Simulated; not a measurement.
# Phonons of ScSiGe in the AlB2 type

The plan: relax ScSiGe in the AlB2 type, check its phonons, and, if the lattice is stable, compute its Eliashberg function and ρ(T).

Method: DFT LDA, scalar-relativistic, plane waves, PAW; PAW set soft_1.

The structure was built from a prototype and need not be the compound's stable phase.

### 1. Starting point

The structure is hexagonal, space group P-6m2 (No. 187). Conventional cell: a = 4.205 Å, b = 4.205 Å, c = 4.416 Å, α = 90.00°, β = 90.00°, γ = 120.00°. Sc has 6 Si at 3.28 Å and 6 Ge at 3.28 Å nearest. Si has 3 Ge at 2.43 Å and 6 Sc at 3.28 Å nearest. Ge has 3 Si at 2.43 Å and 6 Sc at 3.28 Å nearest. Farther neighbours are not listed.

### 2. Rough relaxation

The start is far from rest, so a relaxation with loose thresholds does the first part.

input.yaml

```yaml
crystal:
  lattice:
    - [4.20541, 0.0, 0.0]
    - [-2.1027, 3.64199, 0.0]
    - [0.0, 0.0, 4.41568]
  atoms:
    - { symbol: Sc, position: [0.0, 0.0, 0.0] }
    - { symbol: Si, position: [0.33333333, 0.66666667, 0.5] }
    - { symbol: Ge, position: [0.66666667, 0.33333333, 0.5] }
kpoints:
  mp_grid: { grid: [6, 6, 4] }
hamiltonian:
  xc: lda
  pseudopotentials: { kind: paw, paw: { folder: soft_1 }, xc_functional: pbe }
scf:
  occupations: { method: gaussian, width: 0.1 }
output:
  forces: true
  stress: true
  eigenvalues: true
relax:
  adjacent_minimum: "off"
  f_tol: 0.05
  max_steps: 80
  cell: { stress_tol: 0.5 }
```

Command:

```bash
dft run input.yaml --threads 4 --pin off --max-ram 12288MiB --backend cpu --events-out ev --progress --plain --runs-dir out
```

Numbers of over 12 decimals in the logs are rounded to 6 here.

What it wrote:

```text
The last accepted step is kept in <dir> (removed where the run ends without a failure and the disk answers)
Engine: dft, x86_64-unknown-linux-gnu
Pseudopotentials: kind: paw
Pseudopotential: Sc, paw, valence charge 11, recommended cutoff 420 eV (normal), soft_1/Sc.paw
Pseudopotential: Si, paw, valence charge 4, recommended cutoff 420 eV (normal), soft_1/Si.paw
Pseudopotential: Ge, paw, valence charge 14, recommended cutoff 420 eV (normal), soft_1/Ge.paw
Functional definition: SPW92
  exchange = slater_x
  correlation = pw_c
Crystal: 3 atoms, lattice volume = 67.631 Å³
Basis set: ecut = 420 eV, 1293 PW (Γ)
Bands: 19, of which v1, the nominal top of the filled ones, is band 15 counted from 1 (14 counted from 0)
Symmetry: 12 space group operations
Space group: P-6m2 (ITA 187), of the structure as read, at distance tolerance 4.1e-5 Å
k-points: 21 of 144 (time reversal used)
Non-local potential: Sc, projectors of the file, l = 0: 3, l = 1: 2, l = 2: 3, l = 3: 1
Non-local potential: Si, projectors of the file, l = 0: 2, l = 1: 2, l = 2: 1
Non-local potential: Ge, projectors of the file, l = 0: 2, l = 1: 2, l = 2: 3, l = 3: 1
PAW form: soft (Blöchl's): semilocal exchange-correlation on the pseudo side does not see the compensation charge
PAW frozen core: Sc, regenerated for the run's functional, and the local potential with it (the file was generated under x = pbe(κ = 0.804, μ = 0.219515), c = pbe(β = 0.066725))
PAW frozen core: Si, regenerated for the run's functional, and the local potential with it (the file was generated under x = pbe(κ = 0.804, μ = 0.219515), c = pbe(β = 0.066725))
PAW frozen core: Ge, regenerated for the run's functional, and the local potential with it (the file was generated under x = pbe(κ = 0.804, μ = 0.219515), c = pbe(β = 0.066725))
PAW one-centre angular grid: Sc, 590 points (default); XC on 64 Gauss nodes
PAW one-centre angular grid: Si, 110 points (default); XC on 64 Gauss nodes
PAW one-centre angular grid: Ge, 590 points (default); XC on 64 Gauss nodes
Initial density: superposition of atomic densities (chi_scale 0.1, normalization cell, long waves kept (reshape's long-wave potential 0.00 eV rms))
Initial wavefunctions: pseudopotential atomic-orbital guess
Functional: x = slater, c = lda
SCF iter   1: F=—  HF=-6913.645399 eV  |F-HF|=—  |Δ(HF+E_count)|=         —  Δρ=2.79e-2  dr2=6.81e-1  ethr=3.10e-3  ⟨swp⟩=6.0  Hψ=1984  notcnv=0
preconditioner: auto → Resta (q_TF=auto, 2.369 Å⁻¹)  ε∞=8.1  [insulator: Δε(μ)=0.144 eV  Ē_g=5.627 eV  σ=0.100 eV  W_gap=0.56  n_scr=20 (ndim 8)  ℏωp=15.0 eV  f_vac=0.000  D(μ)=1.57/eV (n_scr^D=8)  ε∞_Penn≈8.1]
SCF iter   2: F=—  HF=-6913.498582 eV  |F-HF|=—  |Δ(HF+E_count)|=   1.47e-1  Δρ=1.32e-2  dr2=1.26e-1  ethr=2.35e-3  ⟨swp⟩=2.3  Hψ=889  notcnv=0  defer=2
SCF iter   3: F=—  HF=-6913.478433 eV  |F-HF|=—  |Δ(HF+E_count)|=   2.01e-2  Δρ=7.42e-3  dr2=3.05e-2  ethr=4.35e-4  ⟨swp⟩=2.7  Hψ=665  notcnv=0  defer=2
SCF iter   4: F=—  HF=-6913.475203 eV  |F-HF|=—  |Δ(HF+E_count)|=   3.23e-3  Δρ=1.22e-3  dr2=7.22e-4  ethr=1.05e-4  ⟨swp⟩=2.0  Hψ=680  notcnv=0  defer=2
SCF iter   5: F=—  HF=-6913.475407 eV  |F-HF|=—  |Δ(HF+E_count)|=   2.04e-4  Δρ=5.97e-4  dr2=1.82e-4  ethr=2.49e-6  ⟨swp⟩=2.0  Hψ=619  notcnv=0  defer=2
SCF iter   6: F=—  HF=-6913.475246 eV  |F-HF|=—  |Δ(HF+E_count)|=   1.62e-4  Δρ=1.20e-4  dr2=1.62e-5  ethr=6.27e-7  ⟨swp⟩=2.0  Hψ=621  notcnv=0  defer=2
SCF iter   7: F=—  HF=-6913.475247 eV  |F-HF|=—  |Δ(HF+E_count)|=   1.35e-6  Δρ=3.02e-5  dr2=7.90e-7  ethr=5.58e-8  ⟨swp⟩=3.0  Hψ=650  notcnv=0  defer=1
SCF iter   8: F=-6913.475247 eV  HF=-6913.475247 eV  |F-HF|=9.97e-9  |Δ(HF+E_count)|=   8.37e-8  Δρ=5.34e-6  dr2=2.93e-8  ethr=3.45e-10  ⟨swp⟩=5.9  Hψ=1762  notcnv=0
SCF 1 converged in 8 iterations: F = -6913.475247 eV  dr2 = 2.93e-8
  greatest PAW one-centre occupation: 0.998 electrons in one spin orbital (limit 2), on the Ge atom at site 2 (counted from 0), in its partial waves of l = 2
relax step   1: F+E_penalty+E_count = -6913.47524686 eV  Δ(F+E_penalty+E_count) = +0.000e0 eV  max|allowed force component| = 1.403e-16 eV/Å  Δτ_max = 0.0000 Å  P = -12.173 GPa  Ω = 67.631 Å³  (8 SCF iters, dr2 threshold 1.00e-7 eV, accepted)
Crystal: 3 atoms, lattice volume = 62.153 Å³
Basis set: ecut = 420 eV, 1191 PW (Γ)
Initial density: handed on by an earlier stage of this run
Initial wavefunctions: those handed on with the density
iter 1 solved again at ethr=4.16e-5 eV; its pass at ethr=3.10e-3 eV (dr2=1.21e-2 eV) is discarded
SCF iter   1: F=—  HF=-6913.933087 eV  |F-HF|=—  |Δ(HF+E_count)|=         —  Δρ=3.19e-3  dr2=1.22e-2  ethr=4.16e-5  ⟨swp⟩=1.0  Hψ=2367  notcnv=0
preconditioner: auto → Kerker (q_TF=auto, 2.403 Å⁻¹)  [metal: Δε(μ)=0.120 eV  Ē_g=6.184 eV  σ=0.100 eV  W_gap=0.50  n_scr=20 (ndim 8)  ℏωp=15.6 eV  f_vac=0.000  D(μ)=1.58/eV (n_scr^D=8)]
SCF iter   2: F=—  HF=-6913.930531 eV  |F-HF|=—  |Δ(HF+E_count)|=   2.56e-3  Δρ=1.70e-3  dr2=2.03e-3  ethr=4.16e-5  ⟨swp⟩=2.0  Hψ=442  notcnv=0
SCF iter   3: F=—  HF=-6913.929890 eV  |F-HF|=—  |Δ(HF+E_count)|=   6.41e-4  Δρ=6.36e-4  dr2=4.14e-4  ethr=6.99e-6  ⟨swp⟩=2.8  Hψ=699  notcnv=0
SCF iter   4: F=—  HF=-6913.929769 eV  |F-HF|=—  |Δ(HF+E_count)|=   1.22e-4  Δρ=1.30e-4  dr2=1.48e-5  ethr=1.43e-6  ⟨swp⟩=2.2  Hψ=605  notcnv=0
SCF iter   5: F=—  HF=-6913.929761 eV  |F-HF|=—  |Δ(HF+E_count)|=   7.40e-6  Δρ=5.84e-5  dr2=4.46e-6  ethr=5.11e-8  ⟨swp⟩=2.0  Hψ=570  notcnv=0
SCF iter   6: F=—  HF=-6913.929760 eV  |F-HF|=—  |Δ(HF+E_count)|=   1.46e-6  Δρ=2.05e-5  dr2=5.83e-7  ethr=1.54e-8  ⟨swp⟩=2.0  Hψ=611  notcnv=0
SCF iter   7: F=-6913.929759 eV  HF=-6913.929759 eV  |F-HF|=2.56e-8  |Δ(HF+E_count)|=   1.63e-7  Δρ=5.76e-6  dr2=3.25e-8  ethr=1.03e-9  ⟨swp⟩=5.0  Hψ=1578  notcnv=0
SCF 2 converged in 7 iterations: F = -6913.929759 eV  dr2 = 3.25e-8
relax step   2: F+E_penalty+E_count = -6913.92975947 eV  Δ(F+E_penalty+E_count) = -4.545e-1 eV  max|allowed force component| = 1.773e-16 eV/Å  Δτ_max = 0.0000 Å  P = -9.916 GPa  Ω = 62.153 Å³  energy of the carried Pulay correction = +6.370e-4 eV  (7 SCF iters, dr2 threshold 3.00e-7 eV, accepted)
Crystal: 3 atoms, lattice volume = 56.980 Å³
Basis set: ecut = 420 eV, 1117 PW (Γ)
iter 1 solved again at ethr=4.70e-5 eV; its pass at ethr=3.10e-3 eV (dr2=1.36e-2 eV) is discarded
SCF iter   1: F=—  HF=-6914.266296 eV  |F-HF|=—  |Δ(HF+E_count)|=         —  Δρ=3.58e-3  dr2=1.38e-2  ethr=4.70e-5  ⟨swp⟩=1.1  Hψ=2328  notcnv=0
preconditioner: auto → Resta (q_TF=auto, 2.438 Å⁻¹)  ε∞=7.2  [insulator: Δε(μ)=0.168 eV  Ē_g=6.570 eV  σ=0.100 eV  W_gap=0.66  n_scr=20 (ndim 8)  ℏωp=16.3 eV  f_vac=0.000  D(μ)=1.33/eV (n_scr^D=8)  ε∞_Penn≈7.2]
SCF iter   2: F=—  HF=-6914.262914 eV  |F-HF|=—  |Δ(HF+E_count)|=   3.38e-3  Δρ=1.81e-3  dr2=1.87e-3  ethr=4.70e-5  ⟨swp⟩=2.1  Hψ=466  notcnv=0
SCF iter   3: F=—  HF=-6914.262233 eV  |F-HF|=—  |Δ(HF+E_count)|=   6.81e-4  Δρ=7.09e-4  dr2=4.14e-4  ethr=6.44e-6  ⟨swp⟩=2.9  Hψ=721  notcnv=0
SCF iter   4: F=—  HF=-6914.262105 eV  |F-HF|=—  |Δ(HF+E_count)|=   1.27e-4  Δρ=1.35e-4  dr2=1.24e-5  ethr=1.43e-6  ⟨swp⟩=2.4  Hψ=575  notcnv=0
SCF iter   5: F=—  HF=-6914.262104 eV  |F-HF|=—  |Δ(HF+E_count)|=   1.79e-6  Δρ=3.82e-5  dr2=1.49e-6  ethr=4.29e-8  ⟨swp⟩=2.0  Hψ=618  notcnv=0
SCF iter   6: F=-6914.262102 eV  HF=-6914.262102 eV  |F-HF|=8.73e-8  |Δ(HF+E_count)|=   1.17e-6  Δρ=1.54e-5  dr2=1.61e-7  ethr=1.03e-9  ⟨swp⟩=5.7  Hψ=1727  notcnv=0
SCF 3 converged in 6 iterations: F = -6914.262102 eV  dr2 = 1.61e-7
relax step   3: F+E_penalty+E_count = -6914.26210236 eV  Δ(F+E_penalty+E_count) = -3.323e-1 eV  max|allowed force component| = 1.388e-16 eV/Å  Δτ_max = 0.0000 Å  P = -5.993 GPa  Ω = 56.980 Å³  energy of the carried Pulay correction = +1.292e-3 eV  (6 SCF iters, dr2 threshold 3.00e-7 eV, accepted)
[...]
relax step   4: F+E_penalty+E_count = -6914.43485552 eV  Δ(F+E_penalty+E_count) = -1.728e-1 eV  max|allowed force component| = 6.785e-17 eV/Å  Δτ_max = 0.0000 Å  P = -1.669 GPa  Ω = 53.038 Å³  energy of the carried Pulay correction = +1.820e-3 eV  (7 SCF iters, dr2 threshold 3.00e-7 eV, accepted)
[...]
relax step   5: F+E_penalty+E_count = -6914.50678187 eV  Δ(F+E_penalty+E_count) = -7.193e-2 eV  max|allowed force component| = 2.159e-16 eV/Å  Δτ_max = 0.0000 Å  P = +0.157 GPa  Ω = 50.969 Å³  energy of the carried Pulay correction = +2.089e-3 eV  (6 SCF iters, dr2 threshold 3.00e-7 eV, accepted)
Initial wavefunctions: pseudopotential atomic-orbital guess (no wavefunctions were taken with the density)
iter 1 solved again at ethr=4.28e-8 eV; its pass at ethr=3.10e-3 eV (dr2=1.24e-5 eV) is discarded
SCF iter   1: F=—  HF=-6914.505498 eV  |F-HF|=—  |Δ(HF+E_count)|=         —  Δρ=1.37e-4  dr2=1.11e-6  ethr=4.28e-8  ⟨swp⟩=3.0  Hψ=3112  notcnv=0
preconditioner: auto → none  [insulator: Δε(μ)=0.165 eV  Ē_g=7.047 eV  σ=0.100 eV  W_gap=0.71  n_scr=8 (ndim 8)  ℏωp=17.3 eV  f_vac=0.000  D(μ)=1.42/eV (n_scr^D=8)  ε∞_Penn≈7.0]
SCF iter   2: F=—  HF=-6914.505499 eV  |F-HF|=—  |Δ(HF+E_count)|=   9.65e-7  Δρ=7.65e-5  dr2=5.98e-7  ethr=3.84e-9  ⟨swp⟩=2.5  Hψ=574  notcnv=0
SCF iter   3: F=—  HF=-6914.505499 eV  |F-HF|=—  |Δ(HF+E_count)|=   3.80e-7  Δρ=2.20e-5  dr2=4.61e-8  ethr=2.06e-9  ⟨swp⟩=2.0  Hψ=615  notcnv=0
iter 4 did not close the SCF: its close was put off for the readings that it lacked (scf_convergence_deferred on its scf_iter line)
SCF iter   4: F=-6914.505499 eV  HF=-6914.505499 eV  |F-HF|=6.56e-10  |Δ(HF+E_count)|=   2.16e-8  Δρ=2.85e-6  dr2=7.62e-10  ethr=1.59e-10  ⟨swp⟩=2.0  Hψ=620  notcnv=0
iter 5 did not close the SCF: its close was put off for the readings that it lacked (scf_convergence_deferred on its scf_iter line)
SCF iter   5: F=-6914.505499 eV  HF=-6914.505499 eV  |F-HF|=9.09e-12  |Δ(HF+E_count)|=  7.52e-10  Δρ=3.57e-7  dr2=1.71e-11  ethr=2.63e-12  ⟨swp⟩=2.2  Hψ=598  notcnv=0
SCF iter   6: F=-6914.505499 eV  HF=-6914.505499 eV  |F-HF|=0.00e0  |Δ(HF+E_count)|=  1.27e-11  Δρ=5.25e-8  dr2=4.29e-13  ethr=1.00e-12  ⟨swp⟩=2.0  Hψ=947  notcnv=0
SCF 6 converged in 6 iterations: F = -6914.505499 eV  dr2 = 4.29e-13
relax step   6: F+E_penalty+E_count = -6914.50549925 eV  Δ(F+E_penalty+E_count) = +1.283e-3 eV  max|allowed force component| = 2.220e-16 eV/Å  Δτ_max = 0.0000 Å  P = +0.150 GPa  Ω = 50.969 Å³  stress off target by 1.75e-1 GPa  SCF on the basis re-selected at this cell (its energy is not comparable with the rows above)  (6 SCF iters)
basis re-selected at this cell: Δ(F+E_penalty+E_count) = +1.283e-3 eV, ΔP = -0.007 GPa vs the last step (what re-selecting the basis moved, of the pressure what is left beyond the Pulay correction that the steps carried, after the strain that the cell walked since its last selection, with what the two solves' SCF thresholds leave and, on support functions, any second-order correction that the steps lacked; it is no measure of the basis error at this ecutwfc). The dense FFT grid was sized anew with the basis: this SCF ran on 30×30×24 points, the steps before it on 30×30×30, so part of this shift can come from that change (see relax.cell in the input reference). [rest of the remark cut]
SCF converged after 6 iterations
Free energy (F): -6914.505499 eV
Harris-Foulkes:  -6914.505499 eV  (|F-HF|=0.00e0)
Internal energy: -6914.498391 eV  (E = F + TS)
E sigma→0 (E₀):  -6914.501945 eV
Entropy (-TS):   -0.007108 eV (-2.369 meV/atom)
Fermi energy:    11.891634 eV
--- Per-component energies (eV) ---
  E_band       = -230.069532
  E_kinetic    = 347.847661
  E_local      = -2921.406047  (includes V_loc(G=0)·N_el)
  E_nonlocal   = 390.783359
  E_hartree    = 1323.619348
  E_xc         = -215.952518
  E_vxc        = -223.384428  (∫ρ·V_xc dr)
  E_paw        = -3364.287836  (= ΣΔE_a)
  E_vpaw       = -471.148846  (= ΣTr[D̂ρ^β])
  E_aug_tail   = 0.000076  (compensation charges beyond the density's cutoff)
  E_ewald      = -2477.400014
  E_core_change = 2.297580  (= ΣΔE_core)
  E_smearing   = -0.007108  (= −TS)
  E_closure    = 0.000000  (closes the sum)
  Σ components = -6914.505499   (vs F -6914.505499, Δ=0.00e0)
--- Forces (eV/Å), atoms counted from 1 ---
  atom   1  Sc     0.00000000    -0.00000000     0.00000000
  atom   2  Si    -0.00000000     0.00000000    -0.00000000
  atom   3  Ge     0.00000000    -0.00000000     0.00000000
  max |Σ_I F_I| component: 1.11e-16 eV/Å
--- Stress (GPa, compression-positive) ---
        0.174890      -0.000000       0.000000
        0.000000       0.174890       0.000000
        0.000000       0.000000       0.100590
  P = ⅓ Tr σ = 0.1501 GPa (1.501 kbar)
--- Band table (eV; the first three rows and the last of 21) ---
  k-point 0: bands = [... 11 lower, 8.2049, 9.7407, 10.6173, 10.9248, 12.7542, 12.7542, 13.6139, 13.6139]
  k-point 1: bands = [... 11 lower, 8.7281, 8.7281, 10.3527, 11.2728, 11.2728, 13.0197, 13.7017, 13.7017]
  k-point 2: bands = [... 11 lower, 9.5694, 9.5694, 10.6324, 10.6324, 11.3123, 12.1969, 12.1969, 14.1849]
  k-point 20: bands = [... 11 lower, 6.5976, 8.2490, 8.3788, 12.7988, 13.3977, 13.8748, 14.4056, 14.5465]
--- Relaxed structure (5 steps of the walk, 5 accepted, 1 SCFs on fresh bases) ---
  F+E_penalty+E_count = -6914.50549925 eV   max|allowed force component| = 2.220e-16 eV/Å   (the final SCF, on the basis selected at the relaxed cell)
  cell:  # Å, volume = 50.9694 Å³
    - [4.071949, -2.7951396427968367e-6, 0.0]
    - [-2.035972, 3.526413, 0.0]
    - [0.0, 0.0, 3.549559]
  atoms:
    - { symbol: Sc, position: [0, 0, 0.0] }
    - { symbol: Si, position: [0.333333, 0.666667, 0.5] }
    - { symbol: Ge, position: [0.666667, 0.333333, 0.5] }
```

Run time: 6.6 s. Hardware: 4 threads of Intel Xeon Platinum 8488C (Sapphire Rapids), shared host; peak memory 0.5 GiB; 24 s of CPU time.

Relaxation path:

| step | energy less that of the first step (eV) | largest force component (eV/Å) | pressure (GPa) | volume (Å³) |
| --- | --- | --- | --- | --- |
| 1 | 0.0000 | 0.0000 | -12.17 | 67.63 |
| 2 | -0.4545 | 0.0000 | -9.92 | 62.15 |
| 3 | -0.7869 | 0.0000 | -5.99 | 56.98 |
| 4 | -0.9596 | 0.0000 | -1.67 | 53.04 |
| 5 | -1.0315 | 0.0000 | 0.16 | 50.97 |
| 6* | -1.0303 | 0.0000 | 0.15 | 50.97 |

Relaxation steps marked * repeat the geometry before them on a plane-wave basis chosen anew for their cell, so energy and pressure can jump there.

Forces are held to the 12 operations that the run works with; a distortion that breaks them can't arise in this run.

| cell as run | before | after | change |
| --- | --- | --- | --- |
| a (Å) | 4.205 | 4.072 | -3.2 % |
| b (Å) | 4.205 | 4.072 | -3.2 % |
| c (Å) | 4.416 | 3.550 | -19.6 % |
| volume (Å³/atom) | 22.54 | 16.99 | -24.6 % |

The relaxed structure:

```
Sc Si Ge
1.0
     4.07195    0.00000    0.00000
    -2.03597    3.52641    0.00000
     0.00000    0.00000    3.54956
Sc Si Ge
1 1 1
Direct
  0.00000 0.00000 0.00000
  0.33333 0.66667 0.50000
  0.66667 0.33333 0.50000
```

Numbers from this step:

- pressure: 0.1501 GPa
- volume per atom: 16.99 Å³/atom
- metallic on mesh: yes
- gap on the k-mesh: 0 eV

The largest force is now zero by symmetry and the largest stress component 0.17 GPa.

### 3. Relaxation

Lattice constant and positions set the bands and the force constants, so the cell is relaxed first.

input.yaml, the sections that differ from step 2:

```yaml
crystal:
  lattice:
    - [4.0719493095, -2.7951e-06, 0.0]
    - [-2.0359722341, 3.5264129425, 0.0]
    - [0.0, 0.0, 3.5495585935]
  atoms:
    - { symbol: Sc, position: [0.0, 0.0, 0.0] }
    - { symbol: Si, position: [0.3333333333, 0.6666666667, 0.5] }
    - { symbol: Ge, position: [0.6666666667, 0.3333333333, 0.5] }
kpoints:
  mp_grid: { grid: [9, 9, 8] }
relax:
  adjacent_minimum: "off"
  f_tol: 0.005
  max_steps: 80
  cell: { stress_tol: 0.05 }
# hamiltonian, scf, output: as in step 2
```

What it wrote:

```text
[the first part of the log is left out]
  E_paw        = -3363.598017  (= ΣΔE_a)
  E_vpaw       = -469.993781  (= ΣTr[D̂ρ^β])
  E_aug_tail   = 0.000085  (compensation charges beyond the density's cutoff)
  E_ewald      = -2470.564208
  E_core_change = 2.297580  (= ΣΔE_core)
  E_smearing   = -0.008125  (= −TS)
  E_closure    = -0.000000  (closes the sum)
  Σ components = -6914.530839   (vs F -6914.530839, Δ=0.00e0)
[...]
--- Stress (GPa, compression-positive) ---
        0.000405      -0.000000      -0.000000
        0.000000       0.000405       0.000000
       -0.000000       0.000000      -0.002518
  P = ⅓ Tr σ = -0.0006 GPa (-0.006 kbar)
--- Band table (eV; the first three rows and the last of 60) ---
[...]
--- Relaxed structure (4 steps of the walk, 4 accepted, 1 SCFs on fresh bases) ---
[...]
cell:  # Å, volume = 51.4549 Å³
    - [4.114034, -2.8240011821091227e-6, 0.0]
    - [-2.057015, 3.562859, 0.0]
    - [0.0, 0.0, 3.510433]
  atoms:
    - { symbol: Sc, position: [0, 0, 0.0] }
    - { symbol: Si, position: [0.333333, 0.666667, 0.5] }
    - { symbol: Ge, position: [0.666667, 0.333333, 0.5] }
```

Wall time 10 s (4 threads); peak memory 0.54 GiB; 38 s of CPU time.

Step by step:

| step | energy less that of the first step (eV) | largest force component (eV/Å) | pressure (GPa) | volume (Å³) |
| --- | --- | --- | --- | --- |
| 1 | 0.0000 | 0.0000 | 1.30 | 50.97 |
| 2 | -0.0079 | 0.0000 | 0.93 | 50.95 |
| 3 | -0.0092 | 0.0000 | -0.09 | 51.51 |
| 4 | -0.0092 | 0.0000 | 0.00 | 51.45 |
| 5 | -0.0093 | 0.0000 | 0.00 | 51.45 |

The log counts 1 steps on a newly chosen plane-wave basis, not all of them marked here; energy and pressure can jump at such steps.

| conventional cell, symmetrised | before | after | change |
| --- | --- | --- | --- |
| a (Å) | 4.072 | 4.114 | +1.0 % |
| b (Å) | 4.072 | 4.114 | +1.0 % |
| c (Å) | 3.550 | 3.510 | -1.1 % |
| volume (Å³/atom) | 16.99 | 17.15 | +1.0 % |

The relaxed structure:

```
Sc Si Ge
1.0
     4.11403    0.00000    0.00000
    -2.05701    3.56286    0.00000
     0.00000    0.00000    3.51043
Sc Si Ge
1 1 1
Direct
  0.00000 0.00000 0.00000
  0.33333 0.66667 0.50000
  0.66667 0.33333 0.50000
```

Numbers from this step:

```
pressure        : -5.69e-4 GPa
volume per atom : 17.15 Å³/atom
```

The largest force is now zero by symmetry and the largest stress component 0.0025 GPa.

### 4. Tight relaxation

No force is left; the cell is relaxed once more with another smearing and tight thresholds.

input.yaml, the sections that differ from step 3:

```yaml
crystal:
  lattice:
    - [4.1140340143, -2.824e-06, 0.0]
    - [-2.0570145615, 3.5628593804, 0.0]
    - [0.0, 0.0, 3.510433003]
  atoms:
    - { symbol: Sc, position: [0.0, 0.0, 0.0] }
    - { symbol: Si, position: [0.3333333333, 0.6666666667, 0.5] }
    - { symbol: Ge, position: [0.6666666667, 0.3333333333, 0.5] }
scf:
  occupations: { method: methfessel_paxton, width: 0.2 }
relax:
  adjacent_minimum: "off"
  f_tol: 0.001
  max_steps: 60
  cell: { stress_tol: 0.01 }
# kpoints, hamiltonian, output: as in step 3
```

What it wrote:

```text
[the first part of the log is left out]
  E_paw        = -3363.605863  (= ΣΔE_a)
  E_vpaw       = -470.007344  (= ΣTr[D̂ρ^β])
  E_aug_tail   = 0.000085  (compensation charges beyond the density's cutoff)
  E_ewald      = -2470.559687
  E_core_change = 2.297580  (= ΣΔE_core)
  E_smearing   = -0.001045  (= −TS)
  E_closure    = -0.000000  (closes the sum)
  Σ components = -6914.526880   (vs F -6914.526880, Δ=0.00e0)
[...]
--- Stress (GPa, compression-positive) ---
       -0.000354       0.000000       0.000000
        0.000000      -0.000354       0.000000
        0.000000       0.000000       0.000118
  P = ⅓ Tr σ = -0.0002 GPa (-0.002 kbar)
--- Band table (eV; the first three rows and the last of 60) ---
[...]
--- Relaxed structure (4 steps of the walk, 4 accepted, 1 SCFs on fresh bases) ---
[...]
cell:  # Å, volume = 51.4534 Å³
    - [4.113045, -2.823317730789112e-6, 0.0]
    - [-2.056520, 3.562003, 0.0]
    - [0.0, 0.0, 3.512013]
  atoms:
    - { symbol: Sc, position: [0, 0, 0.0] }
    - { symbol: Si, position: [0.333333, 0.666667, 0.5] }
    - { symbol: Ge, position: [0.666667, 0.333333, 0.5] }
```

Wall time 8.6 s (4 threads); peak memory 0.54 GiB.

Little changed from the start: no atom moved by 0.005 Å and no cell edge by 0.1 %.

This step gave:

```
pressure : -1.96e-4 GPa
```

The largest force is now zero by symmetry and the largest stress component 3.5e-4 GPa, small enough for phonons.

(Part 1 of 2 ends here.)

[Logs are printed without paths, hosts, clocks, repeated set-up lines and the standing remarks that a program may print on its own settings, such as how far it seeks lower states.]

[Hosts, paths, dates, database ids (printed as entryN), source tags and the programs' standing remarks are cut or masked in the printed files.]
